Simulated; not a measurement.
# Cd on Al(100), quarter in the top layer, both faces: core shifts and d bands, part 3 of 4

Aim: core-level shifts, shell centres and work function of Cd on Al(100), quarter in the top layer, both faces. Spin–orbit coupling is left out of the bands throughout.

DFT, PBE, plane-wave PAW, default files, scalar-relativistic.

So far, work function, upper face (eV): step 2 (the clean face) 4.29; step 3 (relaxing the atoms) 4.21.

**4. Layer-resolved bands, DOS and potential (continued)**

A(k,E), middle over k along the path and E. Zero: Fermi level.

Ten even steps from '0' (0.00 eV⁻¹) to '9' (2.06 eV⁻¹), each cell a mean:
```
23321021124030003011000100001730332
10020211321300001100010011110111201
02264102120200000001301010111083120
53320121225000000421000011000121025
22110312311100001100010200011008232
02413134030001110010101011111002410
43421341400000000031111011000003824
25113404100000000000111100000031152
24463031100000000005110100001300382
94320320001000000011001000123102019
11216100000111011100211033310021021
74440000100000000000300010000110217
22110100010000000001010300013202082
03001010000000000000032012231021610
00200001000001110000011021100104300
00200101000000000000014200012145000
00021010110000000001101112210550000
00020000011000000011001410018400000
00002101000110001200010145881000000
00001010100001110000100054100000000
00000400010000000001000400000000000
00000020001100000110002000000000000
```
Columns: k along the path (Å⁻¹) from 0 to 3.75; rows upwards: E (eV) from -7.7 to 3.60.

Peaks of A(k,E) at the labelled points: for each region the eleven nearest the zero at most, each over 6 % of that point's highest, less those above the energy where the solved bands run out; weight and spread sum the levels within three half widths or 0.3 eV, so near peaks share levels. Peaks of the spectral function, the first 40 of 81 rows:

```csv
point,weight on,E (eV),A (1/eV),weight near the peak,rms spread of levels (eV)
M,total,-2.46,6.272,1.942,0
M,total,-1.86,1.725,0.44,0.055
M,total,-1.22,8.592,3.574,0.07
M,total,0.08,8.002,3.819,0.114
M,total,1.42,3.955,2.896,0.138
M,total,1.72,7.167,3.806,0.175
M,total,2.9,1.876,0.499,0.051
M,total,3.22,2.041,0.492,0
M,top,-2.46,1.246,0.378,0
M,top,-1.86,0.695,0.199,0.056
M,top,-1.24,2.697,1.028,0.068
M,top,0.08,3.04,1.491,0.117
M,top,1.42,1.55,1.103,0.14
M,top,1.72,2.675,1.441,0.177
M,top,2.9,0.753,0.209,0.056
M,top,3.22,0.69,0.164,0
M,middle,-2.46,3.776,1.185,0
M,middle,-1.86,0.335,0.041,0.028
M,middle,-1.16,3.747,1.515,0.062
M,middle,0.08,1.921,0.836,0.104
M,middle,1.44,0.855,0.689,0.133
M,middle,1.72,1.812,0.923,0.168
M,middle,2.9,0.37,0.081,0.012
M,middle,3.22,0.659,0.164,0
Γ,total,-6.28,3.017,0.954,0.016
Γ,total,-3.88,3.008,0.96,0.031
Γ,total,-2.06,2.79,0.983,0.052
Γ,total,0.1,0.213,0.123,0.174
Γ,total,0.38,0.329,0.1,0.131
Γ,total,0.92,2.966,0.931,0.014
Γ,total,2.1,0.548,0.189,0.084
Γ,total,2.9,1.607,0.462,0.043
Γ,total,3.22,1.65,0.444,0
Γ,top,-6.28,1.035,0.328,0.019
Γ,top,-3.88,1.279,0.41,0.034
Γ,top,-2.06,1.084,0.38,0.051
Γ,top,0.1,0.098,0.059,0.171
Γ,top,0.38,0.151,0.049,0.131
Γ,top,0.92,1.195,0.376,0.016
Γ,top,2.1,0.253,0.089,0.084
```

The DOS has structure finer than the step of the table below, so its rows give means over 1 eV, whole bins alone (the curve runs from -12.6 to 3.33 eV). Peaks (eV: height): total -8.6: 57.2, 1.8: 14.3; Al 3p -2.2: 6.60, -0.5: 7.25, 0.8: 7.14, 1.9: 8.86; Al 3s -3.7: 2.81, -2.2: 2.74, 0.4: 2.79, 1.8: 3.34; Cd 4d -8.6: 53.8; Cd 5s -2.6: 0.431, -2.2: 0.482, -1.4: 0.519, 0.3: 0.430.

* holds the states left over by the projection beside any projected weight of its own. Table of DOS by E, zero at the Fermi level; means over each step; values in states/eV/cell:

```csv
E (eV),total,Al 3p,Al 3s,Cd 4d,Cd 5s,Cd 5p*
-12,0,0,0,0,0,0
-11,0.303,0.0732,0.224,2.5e-4,0.00544,2.4e-4
-10,1.63,0.736,0.852,0.0165,0.0201,0.00218
-9,18.2,1.86,1.38,14.9,0.0446,0.0140
-8,7.97,2.16,1.25,4.47,0.0723,0.0133
-7,4.12,2.51,1.37,0.146,0.0707,0.0181
-6,5.55,3.43,1.81,0.0947,0.166,0.0365
-5,5.84,3.69,1.84,0.0571,0.188,0.0539
-4,6.34,3.98,1.96,0.0443,0.262,0.0903
-3,7.08,4.40,2.18,0.0388,0.328,0.134
-2,7.94,5.23,2.12,0.0341,0.371,0.180
-1,8.85,5.88,2.24,0.0309,0.373,0.314
0,8.23,5.46,1.96,0.0250,0.341,0.447
1,9.10,5.80,2.18,0.0168,0.271,0.835
2,10.8,6.61,2.42,0.0178,0.252,1.45
```

Sums over each group's atoms; a table of it gives point samples, which can step over narrow peaks. The DOS of the group by E, zero at the Fermi level; 7 of 12 lines; values in states/eV:

```csv
E (eV),other layers: Al 3p,layer 1: Cd 4d,other layers: Cd 4d,layer 2: Al 3p,layer 3: Al 3p,other layers: Al 3s,layer 1: Al 3p
-12,0,0,0,0,0,0,0
-11,0.00282,0,0,0.00159,6.1e-4,0.00888,0.00124
-10,0.232,0.00512,0.00512,0.174,0.215,0.231,0.0581
-9,0.677,2.21,2.21,0.469,0.627,0.634,0.208
-8,0.821,0.344,0.344,0.654,0.572,0.488,0.167
-7,1.15,0.0811,0.0811,0.830,0.707,0.641,0.320
-6,1.37,0.0539,0.0539,0.954,0.944,0.822,0.412
-5,1.46,0.0284,0.0284,0.965,1.02,0.776,0.490
-4,1.35,0.0184,0.0184,0.793,0.857,0.685,0.557
-3,1.60,0.0177,0.0177,0.796,0.970,0.827,0.807
-2,2.23,0.0191,0.0191,1.10,1.20,1.02,1.13
-1,2.54,0.0169,0.0169,1.22,0.838,0.940,1.32
0,1.92,0.0107,0.0107,0.818,0.732,0.506,1.10
1,2.35,0.00685,0.00685,1.12,1.27,0.921,1.23
2,3.04,0.00912,0.00912,1.53,1.18,1.03,1.51
3,2.29,0.00608,0.00608,1.10,0.791,0.813,1.19
```

This run's widths, added to any smearing of the DOS itself: Gaussian 0.1 eV, Lorentzian 0.1 eV plus 0.08 an eV of depth. The intensity by binding energy, zero at the Fermi level; values in % of the maximum within 13 eV:

```csv
binding energy (eV),21.2 eV,60 eV,1253.6 eV,1486.7 eV,8047.8 eV
-1,0.497,0.271,0.299,0.304,0.647
0,4.84,1.46,1.75,1.83,6.70
1,12.0,3.26,4.32,4.54,17.7
2,11.2,3.22,4.27,4.48,17.4
3,10.0,2.96,3.95,4.14,15.0
4,9.03,2.96,3.84,4.00,13.3
5,9.25,3.48,4.30,4.45,12.8
6,10.2,4.76,5.55,5.69,13.2
7,12.9,8.65,9.25,9.35,14.7
8,39.8,37.3,37.7,37.8,41.1
9,62.2,60.8,61.0,61.1,62.8
10,11.3,9.32,9.70,9.76,12.2
11,4.05,3.24,3.41,3.43,4.44
12,-,1.59,1.63,1.64,1.95
```

Maxima picked by a test of local sharpness, so broad peaks and shoulders can be missing; peaks within 0.45 eV of a curve's cut are left out. Valence peaks, by row:

```csv
photon energy (eV),binding energy (eV),height (% of the maximum within 13 eV),main shell,its share (%)
21.2,8.6,100,Cd 4d,95.4
21.2,3.65,10.87,Al 3s,70.75
21.2,2.1,11.52,Al 3s,69.88
21.2,1,12.08,Al 3s,67.49
21.2,0.5,12.44,Al 3s,64.04
60,8.6,100,Cd 4d,99.04
1254,8.6,100,Cd 4d,98.48
1254,2.1,4.395,Al 3s,60.41
1487,8.6,100,Cd 4d,98.39
1487,2.1,4.616,Al 3s,61.86
8048,8.6,100,Cd 4d,93.96
8048,3.6,16.56,Al 3s,62.61
8048,2.1,17.97,Al 3s,59.94
8048,1,17.85,Al 3s,61.64
8048,0.5,17.76,Al 3s,60.56
```

The planar mean, electrostatic potential oscillates, so the rows of the table below give means over windows of 2.06 Å about each position, cut where the curve ends. Its maxima inside the range that stand out by 2 % of the span (Å: eV): 7.9: -1.46, 10.0: -2.16, 12.1: -2.16, 14.1: -1.46. Its minima: 6.8: -6.54, 9.0: -6.06, 11.0: -6.06, 13.1: -6.06, 15.3: -6.54.

From the Fermi level. The planar mean, electrostatic potential by z; means over each step:

z (Å), planar mean, electrostatic potential (eV) and a bar from the least value:
```
     1.03       4.21 ##############################
     3.09       4.20 ##############################
     5.15       2.44 ########################
     7.21      -4.38 #
     9.27      -4.60 
    11.33      -4.64 
    13.39      -4.38 #
    15.45      -3.95 ##
    17.51       3.76 ############################
    19.57       4.21 ##############################
    21.63       4.21 ##############################
```

Shapes are the site's partial DOS without matrix elements, which overweights lines from ligand s bands. Table of intensity by emission energy less the core level's binding energy, zero at the Fermi level; read off at these points; values in % of the unpolarised maximum:

```csv
emission energy less the core level's binding energy (eV),Al K-beta,"Al K-beta, E along x","Al K-beta, E along y","Al K-beta, E along z","Al L2,3"
-12.50,2.32,2.38,2.38,2.21,2.41
-12.00,3.00,3.07,3.07,2.86,3.49
-11.50,4.16,4.25,4.25,3.98,5.81
-11.00,6.35,6.48,6.48,6.09,12.2
-10.50,10.2,10.6,10.6,9.51,23.7
-10.00,15.6,16.2,16.2,14.3,31.2
-9.50,22.2,22.7,22.7,21.3,40.4
-9.00,28.8,29.7,29.7,27.2,48.0
-8.50,33.4,34.5,34.5,31.1,47.1
-8.00,37.8,38.3,38.3,36.8,50.2
-7.50,42.4,42.9,42.9,41.4,54.7
-7.00,46.3,48.0,48.0,42.9,57.4
-6.50,50.6,52.1,52.1,47.5,58.6
-6.00,57.3,57.7,57.7,56.4,70.6
-5.50,60.5,61.1,61.1,59.4,70.4
-5.00,64.4,67.5,67.5,58.1,73.3
-4.50,66.1,70.0,70.0,58.3,73.1
-4.00,70.6,75.0,75.0,62.0,75.8
-3.50,78.3,82.4,82.4,70.2,93.4
-3.00,79.8,83.9,83.9,71.7,86.5
-2.50,87.0,93.3,93.3,74.2,88.4
-2.28,91.2,96.7,96.7,80.2,92.8
-2.00,93.4,93.3,93.3,93.5,95.5
-1.50,94.5,86.6,86.6,110,77.5
-1.27,97.5,90.2,90.2,112,87.2
-1.00,99.5,93.8,93.8,111,99.4
-0.78,100.0,95.2,95.2,109,94.4
-0.50,97.3,91.9,91.9,107,97.6
0.00,52.7,47.0,47.0,60.2,34.2
0.50,14.9,13.8,13.8,16.4,2.32
1.00,7.42,7.04,7.04,7.96,1.56
```

Sums over each group's atoms; left-over states aren't shared out by site. Site centres, by row:

```csv
group,element,shell,occupied states,centre of occupied part (eV),centre up to the window's top (eV)
layer 1,Al,3s,3.484,-4.284,-2.968
layer 1,Al,3p,6.067,-3.218,-1.147
layer 1,Cd,5s,1.031,-3.314,-1.849
layer 1,Cd,4d,9.948,-8.527,-8.498
layer 2,Al,3s,3.747,-4.846,-2.604
layer 2,Al,3p,8.278,-4.234,-2.347
layer 3,Al,3s,3.706,-4.777,-2.741
layer 3,Al,3p,8.108,-4.347,-2.457
other layers,Al,3s,7.231,-4.575,-2.765
other layers,Al,3p,14.34,-3.805,-1.789
other layers,Cd,5s,1.031,-3.314,-1.849
other layers,Cd,4d,9.948,-8.527,-8.498
```

Shapes are the site's partial DOS without matrix elements, which overweights lines from ligand s bands. Emission peaks, by row:

```csv
line,energy (eV),height (%)
Al K-beta,-2.05,93.48
Al K-beta,-0.75,100
"Al K-beta, E along x",-3.5,82.47
"Al K-beta, E along x",-2.25,96.89
"Al K-beta, E along x",-0.7,95.3
"Al K-beta, E along y",-3.5,82.47
"Al K-beta, E along y",-2.25,96.89
"Al K-beta, E along y",-0.7,95.3
"Al K-beta, E along z",-5.5,59.38
"Al K-beta, E along z",-1.3,112
"Al L2,3",-7.05,57.53
"Al L2,3",-5.9,70.91
"Al L2,3",-4.7,75.23
"Al L2,3",-3.6,94.76
"Al L2,3",-2.7,90.38
"Al L2,3",-2.1,97.76
"Al L2,3",-1,100
"Al L2,3",-0.55,98.42
```

The spectra weight each projected shell by its atomic cross section (Dirac–Hartree–Slater) and angular factor, for linear light with the analyser at 0° from the polarisation. Broadening, on top of any smearing of the DOS itself: a Gaussian of 0.1 eV and a Lorentzian of 0.1 eV plus 0.08 times the binding energy (full widths), Fermi edge at 20 K. Each atom is damped by exp[−depth/(λ cos θ)], θ = 0° from the normal, λ from the universal curve. Curves are cut 10 eV under the photon energy, above any shell that the free atom's threshold puts out of reach, or at the lower edge of the window: 11.2 eV at 21.2 eV, 12.6 eV at 60 eV, 12.6 eV at 1253.6 eV, 12.6 eV at 1486.7 eV and 12.6 eV at 8047.8 eV. A star in tables and legends marks shells that hold the states left over by the projection (1.3 % of the filled ones), a stand-in for orbitals that the files don't project on. Dipole terms alone, which is rough above 3 keV; no background, satellites or final-state effects.

Share of each shell in the spectrum's area (%), by photon energy:

```csv
shell,21.2 eV,60 eV,1253.6 eV,1486.7 eV,8047.8 eV
Al 3s,28.6,5.0,12.2,13.0,33.0
Al 3p,6.5,6.2,2.2,1.9,0.7
Cd 5s,0.1,0.2,1.4,1.6,12.3
Cd 5p*,1.8,0.0,0.2,0.3,0.9
Cd 4d,63.0,88.6,84.0,83.2,53.2
```

Regions along c: top from 12.5 to 19.6 Å, middle from 9.5 to 12.5 Å.

States with weight above 0.08 nearest the zero at M of the zone, within the window kept, -8.0 to 3.6 eV (levels that the program groups as degenerate share a row):

```csv
E (eV),"weight, total","weight, top","weight, middle"
-1.86,0.36,0.16,0.04
-1.25,1.61,0.67,0.27
-1.18,1.00,0.15,0.70
-1.08,0.97,0.21,0.55
-0.05,0.92,0.36,0.21
0.09,1.92,0.72,0.48
0.27,0.98,0.41,0.15
1.42,0.96,0.38,0.20
1.71,1.93,0.72,0.49
1.91,0.91,0.34,0.23
```

States with weight above 0.08 nearest the zero at Γ of the zone, within the window kept, -8.0 to 3.6 eV (levels that the program groups as degenerate share a row):

```csv
E (eV),"weight, total","weight, top","weight, middle"
-6.28,0.93,0.32,0.30
-3.88,0.93,0.40,0.14
-2.07,0.81,0.31,0.18
-1.93,0.16,0.06,0.04
0.93,0.92,0.37,0.18
2.10,0.14,0.06,0.01
2.90,0.44,0.19,0.05
3.22,0.44,0.19,0.05
```

States with weight above 0.08 nearest the zero at X of the zone, within the window kept, -8.0 to 3.6 eV (levels that the program groups as degenerate share a row):

```csv
E (eV),"weight, total","weight, top","weight, middle"
-2.07,0.09,0.03,0.03
-2.00,0.49,0.17,0.14
-1.93,0.40,0.15,0.10
-1.86,0.82,0.27,0.28
-1.25,0.18,0.07,0.04
0.14,0.49,0.21,0.07
0.38,0.45,0.19,0.08
0.81,0.98,0.42,0.14
1.75,0.50,0.19,0.12
2.10,0.41,0.15,0.10
```

The largest force component on a free atom is 0.071 eV/Å, so the geometry isn't quite at rest for these settings. At the Fermi level the DOS is 6.39 states/eV a cell, and on the broadened curves Al 3p holds 70 % of the total there.

Measured cost: 40 s on 4 threads of Arm Neoverse V2, shared host (SCF, states at listed k-points, fields at the nuclei and DOS, PBE, Al9Cd, 20 atoms, k-mesh 8×8×1, cutoff 420 eV).

(Continued in part 4 of 4.)

[Logs are printed without paths, hosts, clocks, repeated set-up lines and the standing remarks that a program may print on its own settings, such as how far it seeks lower states.]

[Hosts, paths, dates, database ids (printed as entryN), source tags and the programs' standing remarks are cut or masked in the printed files.]

[Maps of the electrostatic potential energy from the program leave out the sawtooth potential of an applied field or a dipole correction, so their vacuum need not be flat; work functions include it.]
